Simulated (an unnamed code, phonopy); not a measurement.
## GeN (hypothetical): energy less the reference against volume, fitted and tested on a withheld row

System: GeN (hypothetical), 1 Ge and 1 N in the cell, space group Fm-3m. From the study “GeN (hypothetical, Fm-3m): phonons against volume”.

Method: DFT PBE, scalar-relativistic, plane waves, PAW (unnamed code). Settings shared by all rows: cutoff 420 eV. Imaginary modes appear at V/V0 = 0.97, 0.985, 1, 1.015, 1.03 and 1.05, so too few stable volumes remain for a free-energy fit. In a metal soft modes also hang on the k-mesh and the smearing, which were not converged here. The cell has an odd number of electrons and the run has no spin polarisation, so it is forced to be a metal; the real compound may order or distort.

The table, with one value held back:

```
volume (Å³/atom)  energy less the reference (meV/atom)
          10.964                                  5.35
          11.134                                  1.30
          11.303                                  0.00
          11.473                                  1.21
          11.642                                     ?
          11.868                                 12.81
```

Fit the rows given and predict the energy less the reference at volume = 11.642 Å³/atom.

**Law.** Energy against volume follows the Birch–Murnaghan form, which is a polynomial in the Eulerian strain: second order (which fixes B′ at 4), a parabola in t = (V/11.473)^(−2/3) − 1. In symbols, E = c0 + c1 t + c2 t², with energy less the reference in meV/atom.

**Fit.** Least squares on 5 rows gives c0 = 1.2079, c1 = -244.487 and c2 = 12347.1.

```
volume (Å³/atom)          t  computed     fit  computed − fit
          10.964   0.030715      5.35   5.347           0.003
          11.134   0.020197      1.30   1.306          -0.006
          11.303   0.010002      0.00  -0.002           0.002
          11.473          0      1.21   1.208           0.002
          11.868  -0.022313     12.81  12.811          -0.001
```

The slope vanishes at t = 0.009901, so the minimum lies at V = 11.473 × (1 + t)^(−3/2) = 11.3 Å³/atom. There B = V d²E/dV² = (4/9)(1 + t)² (d²E/dt²) / V = 159 GPa.

**Prediction.** At volume = 11.642 Å³/atom, t = -0.0097012, so the law predicts 4.742 meV/atom. The computed value is 4.78 meV/atom, 0.038 above the prediction. The row lies between fitted rows, so this is an interpolation. The miss is 11 times the rms residual of the fit, 0.004.

Wall times in the study that this comes from, which may hold more runs than are used here (unnamed code, PBE, GeN, 2 atoms, cutoff 420 eV), all on 4 threads of Arm Neoverse V2, shared host:

| run | k-mesh | q-mesh | runs | wall time |
| --- | --- | --- | --- | --- |
| SCF | 6×6×6 | – | 1 | 0.25 s |
| cell relaxation | 8×8×8 | – | 1 | 1.1 s |
| cell relaxation | 16×16×16 | – | 2 | 2 to 2.9 s each |
| DFPT phonons | 16×16×16 | 4×4×4 | 6 | 3.7 to 4.2 min each |
| SCF | 16×16×16 | – | 5 | 0.69 to 0.77 s each |

[Logs are printed without paths, hosts, clocks, repeated set-up lines and the standing remarks that a program may print on its own settings, such as how far it seeks lower states.]

[Hosts, paths, dates, database ids (printed as entryN), source tags and the programs' standing remarks are cut or masked in the printed files.]

[A step with changed settings may run another functional than the one named; its input shows which.]
